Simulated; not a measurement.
**H-type WS2 bilayer (3R stacking) in a perpendicular field**

Wanted: the out-of-plane response of the H-type WS2 bilayer (3R stacking). A positive field points along +c.

Main program and level: unnamed code; plane-wave DFT, RPBE-D3(BJ), built-in PAW (set soft_1); PAW set soft_1, in the first sound run; inputs show where later runs differ.

### Step 1. The starting structure

The cell holds 6 atoms: 4 S and 2 W. Its edges and angles: a = 3.180 Å, b = 3.180 Å, c = 50.951 Å, α = 90.0°, β = 90.0°, γ = 120.0°. Regions: layer 1: 2H-WS2, 3 atoms (2 S and 1 W); layer 2: 2H-WS2, 3 atoms (2 S and 1 W). Vacuum lies along c.

### Step 2. Relaxation

The starting cell is a guess, so the in-plane lattice and the atoms are relaxed first, with the slab cut off from its images along the normal.

Input file input.yaml:

```yaml
crystal:
  lattice:
    - [3.18, 0.0, 0.0]
    - [-1.59, 2.753960784, 0.0]
    - [0.0, 0.0, 50.9512404664]
  atoms:
    - { symbol: S, position: [0.3333333333, 0.6666666667, 0.4023454544] }
    - { symbol: W, position: [0.0, 0.0, 0.4364527716] }
    - { symbol: S, position: [0.3333333333, 0.6666666667, 0.4705600887] }
    - { symbol: S, position: [0.6666666667, 0.3333333333, 0.5294399113] }
    - { symbol: W, position: [0.3333333333, 0.6666666667, 0.5635472284] }
    - { symbol: S, position: [0.6666666667, 0.3333333333, 0.5976545456] }
  periodic: [true, true, false]
kpoints:
  mp_grid: { grid: [12, 12, 1] }
hamiltonian:
  xc: rpbe
  dispersion: d3bj
  pseudopotentials: { kind: paw, paw: { folder: soft_1 } }
scf:
  occupations: { method: fermi_dirac, width: 0.05 }
  convergence: { dr2_threshold: 1.0e-09 }
relax:
  f_tol: 0.004
  max_steps: 90
  cell: {}
output:
  write_potential: true
  write_density: true
  volumetric_format: npy
```

The run is started by

```sh
$ dft run input.yaml --threads 4 --pin off --max-ram 6144MiB --backend cpu --events-out ev --progress --plain --runs-dir out
```

Numbers of over 12 decimals in the logs are rounded to 6 here.

The log of the run:

```text
Warning: relax.cell: scf.convergence.dr2_threshold = 1e-9 eV is looser than the 1.50734076334e-10 eV advised for a relaxation that steers and ends on the stress (1e-10 eV for each atom of the cell: 6, times the square of relax.cell.stress_2d_tol = 0.05 N/m over 20.0 Å (the atoms' height at the walk's start and 5 Å past either face), 2.506e-2 GPa, over a crystal's default 0.05). What an SCF threshold leaves in a stress goes as its square root, and in the free energy as the threshold itself, and one threshold admits the most on a small cell: [figures from the program's tests cut] Set scf.convergence.dr2_threshold to 1.50734076334e-10 eV or tighter. [rest of the remark cut]
Engine: dft, x86_64-unknown-linux-gnu
Pseudopotentials: kind: paw
Pseudopotential: S, paw, valence charge 6, recommended cutoff 420 eV (normal), soft_1/S.paw
Pseudopotential: W, paw, valence charge 14, recommended cutoff 420 eV (normal), soft_1/W.paw
Functional definition: RPBE
  parameter kappa = 0.804
  parameter beta = 0.066725
  exchange = rpbe_x(kappa = kappa, mu = beta*pi^2/3)
  correlation = pbe_c(beta = beta)
Crystal: 6 atoms, lattice volume = 446.210 Å³
Basis set: ecut = 420 eV, 8763 PW (Γ), exchange–correlation on 48×48×720 points (8 copies of the dense FFT grid, shifted against one another)
Bands: 32, of which v1, the nominal top of the filled ones, is band 26 counted from 1 (25 counted from 0)
Symmetry: 6 space group operations
Space group: P3m1 (ITA 156), of the structure as read, at distance tolerance 7.6e-5 Å
k-points: 19 of 144 (time reversal used)
Non-local potential: S, projectors of the file, l = 0: 2, l = 1: 2, l = 2: 1
Non-local potential: W, projectors of the file, l = 0: 3, l = 1: 2, l = 2: 2, l = 3: 1
PAW form: soft (Blöchl's): semilocal exchange-correlation on the pseudo side does not see the compensation charge
PAW frozen core: S, regenerated for the run's functional, and the local potential with it (the file was generated under x = pbe(κ = 0.804, μ = 0.219515), c = pbe(β = 0.066725))
PAW frozen core: W, regenerated for the run's functional, and the local potential with it (the file was generated under x = pbe(κ = 0.804, μ = 0.219515), c = pbe(β = 0.066725))
PAW one-centre angular grid: S, 110 points (default); XC on 64 Gauss nodes
PAW one-centre angular grid: W, 590 points (default); XC on 64 Gauss nodes
Initial density: superposition of atomic densities (neutral atoms: chi_scale 0, normalization atom)
Initial wavefunctions: pseudopotential atomic-orbital guess
Functional: x = rpbe, c = pbe(β = 0.066725)
SCF iter   1: F=—  HF=-24435.619449 eV  |F-HF|=—  |Δ(HF+E_count)|=         —  Δρ=2.35e-2  dr2=3.10e0  ethr=3.10e-3  ⟨swp⟩=14.6  Hψ=4638  notcnv=0
preconditioner: auto → Resta (q_TF=auto, 1.907 Å⁻¹)  ε∞=2.7  [insulator: Δε(μ)=1.253 eV  Ē_g=8.104 eV  σ=0.050 eV  W_gap=1.00  n_scr=30 (ndim 8)  ℏωp=10.5 eV  f_vac=0.727  D(μ)=0.00/eV (n_scr^D=0)  ε∞_Penn≈2.7  vacuum switching on, ρ_ref=4.8e-3 e/Å³]
SCF iter   2: F=—  HF=-24435.056741 eV  |F-HF|=—  |Δ(HF+E_count)|=   5.63e-1  Δρ=1.13e-2  dr2=1.74e0  ethr=3.10e-3  ⟨swp⟩=4.7  Hψ=1723  notcnv=0  defer=17
SCF iter   3: F=—  HF=-24434.889624 eV  |F-HF|=—  |Δ(HF+E_count)|=   1.67e-1  Δρ=8.36e-3  dr2=4.61e-1  ethr=3.10e-3  ⟨swp⟩=3.4  Hψ=1167  notcnv=0  defer=18
SCF iter   4: F=—  HF=-24434.837329 eV  |F-HF|=—  |Δ(HF+E_count)|=   5.23e-2  Δρ=3.87e-3  dr2=9.34e-2  ethr=8.87e-4  ⟨swp⟩=2.5  Hψ=996  notcnv=0  defer=18
SCF iter   5: F=—  HF=-24434.833743 eV  |F-HF|=—  |Δ(HF+E_count)|=   3.59e-3  Δρ=8.91e-4  dr2=2.47e-2  ethr=1.80e-4  ⟨swp⟩=4.2  Hψ=1436  notcnv=0  defer=20
SCF iter   6: F=—  HF=-24434.833209 eV  |F-HF|=—  |Δ(HF+E_count)|=   5.34e-4  Δρ=6.31e-4  dr2=2.69e-3  ethr=4.75e-5  ⟨swp⟩=2.7  Hψ=941  notcnv=0  defer=18
SCF iter   7: F=—  HF=-24434.832997 eV  |F-HF|=—  |Δ(HF+E_count)|=   2.12e-4  Δρ=1.97e-4  dr2=3.11e-4  ethr=5.17e-6  ⟨swp⟩=3.9  Hψ=1509  notcnv=0  defer=18
SCF iter   8: F=—  HF=-24434.833047 eV  |F-HF|=—  |Δ(HF+E_count)|=   4.98e-5  Δρ=1.39e-4  dr2=5.68e-4  ethr=5.97e-7  ⟨swp⟩=3.1  Hψ=1094  notcnv=0  defer=18
SCF iter   9: F=—  HF=-24434.833000 eV  |F-HF|=—  |Δ(HF+E_count)|=   4.68e-5  Δρ=5.59e-5  dr2=2.07e-5  ethr=5.97e-7  ⟨swp⟩=2.5  Hψ=849  notcnv=0  defer=18
SCF iter  10: F=—  HF=-24434.833004 eV  |F-HF|=—  |Δ(HF+E_count)|=   4.25e-6  Δρ=2.71e-5  dr2=9.44e-6  ethr=3.98e-8  ⟨swp⟩=3.2  Hψ=1321  notcnv=0  defer=18
SCF iter  11: F=—  HF=-24434.833007 eV  |F-HF|=—  |Δ(HF+E_count)|=   3.09e-6  Δρ=1.30e-5  dr2=1.35e-6  ethr=1.82e-8  ⟨swp⟩=3.1  Hψ=1045  notcnv=0  defer=18
SCF iter  12: F=—  HF=-24434.832889 eV  |F-HF|=—  |Δ(HF+E_count)|=   1.18e-4  Δρ=5.13e-6  dr2=2.63e-7  ethr=2.61e-9  ⟨swp⟩=3.4  Hψ=1302  notcnv=0  defer=18
SCF iter  13: F=—  HF=-24434.832889 eV  |F-HF|=—  |Δ(HF+E_count)|=   1.08e-7  Δρ=3.75e-6  dr2=1.25e-7  ethr=5.05e-10  ⟨swp⟩=2.9  Hψ=1118  notcnv=0  defer=18
SCF iter  14: F=—  HF=-24434.832889 eV  |F-HF|=—  |Δ(HF+E_count)|=   1.15e-8  Δρ=1.05e-6  dr2=2.61e-8  ethr=2.40e-10  ⟨swp⟩=3.1  Hψ=1209  notcnv=0  defer=18
SCF iter  15: F=—  HF=-24434.832889 eV  |F-HF|=—  |Δ(HF+E_count)|=   6.84e-9  Δρ=1.06e-6  dr2=4.48e-8  ethr=5.02e-11  ⟨swp⟩=3.4  Hψ=1237  notcnv=0  defer=18
SCF iter  16: F=—  HF=-24434.832889 eV  |F-HF|=—  |Δ(HF+E_count)|=   1.04e-9  Δρ=5.79e-7  dr2=1.13e-8  ethr=5.02e-11  ⟨swp⟩=2.1  Hψ=728  notcnv=0  defer=18
SCF iter  17: F=-24434.832889 eV  HF=-24434.832889 eV  |F-HF|=2.15e-10  |Δ(HF+E_count)|=  5.46e-11  Δρ=1.37e-7  dr2=4.79e-10  ethr=1.92e-12  ⟨swp⟩=11.6  Hψ=5742  notcnv=0
SCF 1 converged in 17 iterations: F = -24434.832889 eV  dr2 = 4.79e-10
  greatest PAW one-centre occupation: 0.999 electrons in one spin orbital (limit 2), on the W atom at site 4 (counted from 0), in its partial waves of l = 0
relax step   1: F+E_penalty+E_count = -24434.83288931 eV  Δ(F+E_penalty+E_count) = +0.000e0 eV  max|allowed force component| = 3.317e0 eV/Å  Δτ_max = 0.0000 Å  P = -31.434 N/m  Ω = 446.210 Å³  fix = [c, alpha, beta]  reactions: c -0.000 N/m  (17 SCF iters, accepted)
Crystal: 6 atoms, lattice volume = 426.709 Å³
Basis set: ecut = 420 eV, 8295 PW (Γ), exchange–correlation on 48×48×720 points (8 copies of the dense FFT grid, shifted against one another)
Initial density: handed on by an earlier stage of this run
Initial wavefunctions: those handed on with the density
iter 1 solved again at ethr=1.47e-3 eV; its pass at ethr=3.10e-3 eV (dr2=7.64e-1 eV) is discarded
SCF iter   1: F=—  HF=-24436.708642 eV  |F-HF|=—  |Δ(HF+E_count)|=         —  Δρ=9.33e-3  dr2=7.88e-1  ethr=1.47e-3  ⟨swp⟩=1.7  Hψ=5626  notcnv=0
[...]
SCF iter  13: F=—  HF=-24436.816650 eV  |F-HF|=—  |Δ(HF+E_count)|=   2.26e-9  Δρ=4.49e-7  dr2=5.74e-9  ethr=2.25e-11  ⟨swp⟩=3.1  Hψ=1125  notcnv=0  defer=20
SCF iter  14: F=—  HF=-24436.816650 eV  |F-HF|=—  |Δ(HF+E_count)|=  2.80e-10  Δρ=2.16e-7  dr2=1.19e-9  ethr=1.10e-11  ⟨swp⟩=2.2  Hψ=803  notcnv=0  defer=20
SCF iter  15: F=-24436.816650 eV  HF=-24436.816650 eV  |F-HF|=2.62e-10  |Δ(HF+E_count)|=  1.42e-10  Δρ=6.78e-8  dr2=1.47e-10  ethr=1.92e-12  ⟨swp⟩=13.1  Hψ=5237  notcnv=0
SCF 3 converged in 15 iterations: F = -24436.816650 eV  dr2 = 1.47e-10
relax step   3: F+E_penalty+E_count = -24436.81664957 eV  Δ(F+E_penalty+E_count) = -2.476e-1 eV  max|allowed force component| = 1.867e-1 eV/Å  Δτ_max = 0.1930 Å  P = +4.846 N/m  Ω = 392.138 Å³  energy of the carried Pulay correction = +3.539e-3 eV  fix = [c, alpha, beta]  reactions: c +0.000 N/m  (15 SCF iters, accepted)
[...]
relax step   4: F+E_penalty+E_count = -24436.94564141 eV  Δ(F+E_penalty+E_count) = -1.290e-1 eV  max|allowed force component| = 1.764e-1 eV/Å  Δτ_max = 0.1928 Å  P = +0.305 N/m  Ω = 399.612 Å³  energy of the carried Pulay correction = +3.023e-3 eV  fix = [c, alpha, beta]  reactions: c +0.000 N/m  (14 SCF iters, accepted)
[...]
relax step   5: F+E_penalty+E_count = -24436.98662635 eV  Δ(F+E_penalty+E_count) = -4.098e-2 eV  max|allowed force component| = 2.495e-1 eV/Å  Δτ_max = 0.1958 Å  P = +0.914 N/m  Ω = 400.073 Å³  energy of the carried Pulay correction = +2.991e-3 eV  fix = [c, alpha, beta]  reactions: c +0.000 N/m  (15 SCF iters, accepted)
[...]
relax step   6: F+E_penalty+E_count = -24436.99368081 eV  Δ(F+E_penalty+E_count) = -7.054e-3 eV  max|allowed force component| = 6.550e-2 eV/Å  Δτ_max = 0.0492 Å  P = +0.073 N/m  Ω = 402.159 Å³  energy of the carried Pulay correction = +2.849e-3 eV  fix = [c, alpha, beta]  reactions: c +0.000 N/m  (12 SCF iters, accepted)
[...]
relax step   7: F+E_penalty+E_count = -24436.99393277 eV  Δ(F+E_penalty+E_count) = -2.520e-4 eV  max|allowed force component| = 6.502e-3 eV/Å  Δτ_max = 0.0071 Å  P = -0.014 N/m  Ω = 402.111 Å³  energy of the carried Pulay correction = +2.852e-3 eV  fix = [c, alpha, beta]  reactions: c -0.000 N/m  (10 SCF iters, accepted)
[...]
relax step   8: F+E_penalty+E_count = -24436.99393545 eV  Δ(F+E_penalty+E_count) = -2.681e-6 eV  max|allowed force component| = 5.940e-4 eV/Å  Δτ_max = 0.0007 Å  P = -0.000 N/m  Ω = 402.096 Å³  energy of the carried Pulay correction = +2.853e-3 eV  fix = [c, alpha, beta]  reactions: c -0.000 N/m  (8 SCF iters, accepted)
Initial wavefunctions: pseudopotential atomic-orbital guess (no wavefunctions were taken with the density)
iter 1 solved again at ethr=5.92e-7 eV; its pass at ethr=3.10e-3 eV (dr2=3.08e-4 eV) is discarded
SCF iter   1: F=—  HF=-24436.991122 eV  |F-HF|=—  |Δ(HF+E_count)|=         —  Δρ=7.95e-5  dr2=3.30e-6  ethr=5.92e-7  ⟨swp⟩=6.9  Hψ=8543  notcnv=0
SCF iter   2: F=—  HF=-24436.991189 eV  |F-HF|=—  |Δ(HF+E_count)|=   6.72e-5  Δρ=4.05e-5  dr2=9.01e-7  ethr=6.34e-9  ⟨swp⟩=3.9  Hψ=1674  notcnv=0
SCF iter   3: F=—  HF=-24436.991191 eV  |F-HF|=—  |Δ(HF+E_count)|=   1.85e-6  Δρ=9.55e-6  dr2=1.26e-6  ethr=1.73e-9  ⟨swp⟩=3.1  Hψ=1375  notcnv=0
SCF iter   4: F=—  HF=-24436.991191 eV  |F-HF|=—  |Δ(HF+E_count)|=   1.65e-7  Δρ=2.72e-6  dr2=3.88e-8  ethr=1.73e-9  ⟨swp⟩=2.5  Hψ=920  notcnv=0
SCF iter   5: F=—  HF=-24436.991191 eV  |F-HF|=—  |Δ(HF+E_count)|=   1.28e-8  Δρ=1.69e-6  dr2=3.18e-8  ethr=7.46e-11  ⟨swp⟩=3.9  Hψ=1608  notcnv=0
SCF iter   6: F=—  HF=-24436.991191 eV  |F-HF|=—  |Δ(HF+E_count)|=  5.24e-10  Δρ=8.01e-7  dr2=4.31e-9  ethr=6.12e-11  ⟨swp⟩=1.9  Hψ=660  notcnv=0
SCF iter   7: F=—  HF=-24436.991191 eV  |F-HF|=—  |Δ(HF+E_count)|=   1.05e-9  Δρ=3.84e-7  dr2=5.08e-9  ethr=8.30e-12  ⟨swp⟩=3.5  Hψ=1328  notcnv=0
SCF iter   8: F=-24436.991191 eV  HF=-24436.991191 eV  |F-HF|=3.75e-10  |Δ(HF+E_count)|=  3.60e-10  Δρ=1.66e-7  dr2=2.67e-10  ethr=1.92e-12  ⟨swp⟩=15.6  Hψ=5989  notcnv=0
SCF 9 converged in 8 iterations: F = -24436.991191 eV  dr2 = 2.67e-10
relax step   9: F+E_penalty+E_count = -24436.99119063 eV  Δ(F+E_penalty+E_count) = +2.745e-3 eV  max|allowed force component| = 8.307e-4 eV/Å  Δτ_max = 0.0000 Å  P = -0.017 N/m  Ω = 402.096 Å³  fix = [c, alpha, beta]  reactions: c -0.000 N/m  stress off target by 1.67e-2 N/m on what of the cell is left free  SCF on the basis re-selected at this cell (its energy is not comparable with the rows above)  (8 SCF iters)
basis re-selected at this cell: Δ(F+E_penalty+E_count) = +2.745e-3 eV, ΔP = -0.016 N/m vs the last step (what re-selecting the basis moved, of the pressure what is left beyond the Pulay correction that the steps carried, after the strain that the cell walked since its last selection, with what the two solves' SCF thresholds leave and, on support functions, any second-order correction that the steps lacked; it is no m [...]
SCF converged after 8 iterations
Free energy (F): -24436.991191 eV
Harris-Foulkes:  -24436.991191 eV  (|F-HF|=3.75e-10)
Internal energy: -24436.991177 eV  (E = F + TS)
E sigma→0 (E₀):  -24436.991184 eV
Entropy (-TS):   -0.000013 eV (-0.002 meV/atom)
Fermi energy:    -4.285975 eV
--- Per-component energies (eV) ---
  E_band       = -1240.243820
  E_kinetic    = 1286.158479
  E_local      = -289464.227100  (includes V_loc(G=0)·N_el)
  E_nonlocal   = 85.003521
  E_hartree    = 144008.469074
  E_xc         = -899.623242
  E_vxc        = -803.238570  (∫ρ·V_xc dr)
  E_paw        = -19628.434155  (= ΣΔE_a)
  E_vpaw       = -360.875920  (= ΣTr[D̂ρ^β])
  E_aug_tail   = 0.000301  (compensation charges beyond the density's cutoff)
  E_ewald      = 140189.878573
  E_disp       = -14.035176  (pairwise vdW)
  E_core_change = -0.181452  (= ΣΔE_core)
  E_smearing   = -0.000013  (= −TS)
  E_closure    = -0.000000  (closes the sum)
  Σ components = -24436.991191   (vs F -24436.991191, Δ=0.00e0)
--- Forces (eV/Å), atoms counted from 1 ---
  atom   1  S      0.00000000     0.00000000    -0.00019943
  atom   2  W      0.00000000     0.00000000    -0.00056710
  atom   3  S      0.00000000     0.00000000     0.00083113
  atom   4  S      0.00000000    -0.00000000    -0.00074183
  atom   5  W      0.00000000     0.00000000     0.00007358
  atom   6  S      0.00000000    -0.00000000     0.00060594
  max |Σ_I F_I| component: 2.30e-6 eV/Å
--- 2D stress c σ (N/m, compression-positive) ---
       -0.016735      -0.000000      -0.000000
        0.000000      -0.016735       0.000000
       -0.000000       0.000000      -0.000000
  P = ½ c Tr σ = -0.0167 N/m
--- Band table (eV; the first three rows and the last of 19) ---
  k-point 0: bands = [... 22 lower, -6.6592, -6.6592, -6.3573, -4.6288, -2.4797, -2.4797, -2.2064, -2.2064, ... 2 higher]
  k-point 1: bands = [... 22 lower, -6.8397, -6.6386, -6.3190, -4.9412, -2.5502, -2.5428, -2.3783, -2.2906, ... 2 higher]
  k-point 2: bands = [... 22 lower, -7.1508, -6.7387, -6.3781, -5.7181, -3.1791, -2.7846, -2.7427, -2.3040, ... 2 higher]
  k-point 18: bands = [... 22 lower, -8.3950, -7.9153, -5.5722, -5.3308, -2.9692, -2.8259, -2.6434, -2.4077, ... 2 higher]
  the weakly bound empty levels are not read free of the cell's end (no_gap_told)
--- Relaxed structure (8 steps of the walk, 8 accepted, 1 SCFs on fresh bases) ---
  F+E_penalty+E_count = -24436.99119063 eV   max|allowed force component| = 8.307e-4 eV/Å   (the final SCF, on the basis selected at the relaxed cell)
  cell:  # Å, volume = 402.0961 Å³
    - [3.018716, -5.968717258690204e-18, 0]
    - [-1.509358, 2.614285, 0]
    - [0, 0, 50.9512404664]
  atoms:
    - { symbol: S, position: [0.333333, 0.666667, 0.414215] }
    - { symbol: W, position: [8.720616241437512e-18, -2.4671622769088904e-17, 0.445635] }
    - { symbol: S, position: [0.333333, 0.666667, 0.476859] }
    - { symbol: S, position: [0.666667, 0.333333, 0.523089] }
    - { symbol: W, position: [0.333333, 0.666667, 0.554414] }
    - { symbol: S, position: [0.666667, 0.333333, 0.585787] }
```

Wall time 3.4 min (4 threads of AMD EPYC 7571, shared host); peak memory 0.91 GiB.

Step by step:

```tsv
step	energy less that of the first step (eV)	largest force component (eV/Å)	volume (Å³)
1	0.0000	3.3172	446.21
2	-1.7362	0.4845	426.71
3	-1.9838	0.1867	392.14
4	-2.1128	0.1764	399.61
5	-2.1537	0.2495	400.07
6	-2.1608	0.0655	402.16
7	-2.1610	0.0065	402.11
8	-2.1610	0.0006	402.10
9*	-2.1583	0.0008	402.10
```

Relaxation steps marked * repeat the geometry before them on a plane-wave basis chosen anew for their cell, so energy and pressure can jump there.

The run keeps the 6 symmetry operations that it works with, so distortions that break them were not tested.

```tsv
cell as run	before	after	change
a (Å)	3.180	3.019	-5.1 %
b (Å)	3.180	3.019	-5.1 %
```

The atoms that moved most (Å, along periodic axes as changes of fractional coordinates times the final cell, across vacuum about the mean position):

```tsv
atom	dx	dy	dz	length
S1	0.000	0.000	0.605	0.605
S6	0.000	0.000	-0.605	0.605
W2	0.000	0.000	0.468	0.468
W5	0.000	0.000	-0.465	0.465
S4	0.000	0.000	-0.324	0.324
S3	0.000	0.000	0.321	0.321
```

The relaxed structure:

```xyz
6
Lattice="3.0187 0.0000 0.0000 -1.5094 2.6143 0.0000 0.0000 0.0000 50.9512" Properties=species:S:1:pos:R:3
S     0.0000    1.7429   21.1048
W     0.0000    0.0000   22.7057
S     0.0000    1.7429   24.2965
S     1.5094    0.8714   26.6521
W     0.0000    1.7429   28.2481
S     1.5094    0.8714   29.8466
```

The lattice constant a goes from 3.180 to 3.019 Å.

(Part 1 of 4 ends here.)

[Logs are printed without paths, hosts, clocks, repeated set-up lines and the standing remarks that a program may print on its own settings, such as how far it seeks lower states.]

[Hosts, paths, dates, database ids (printed as entryN), source tags and the programs' standing remarks are cut or masked in the printed files.]

[Maps of the electrostatic potential energy from the program leave out the sawtooth potential of an applied field or a dipole correction, so their vacuum need not be flat; planar profiles and work functions include it.]
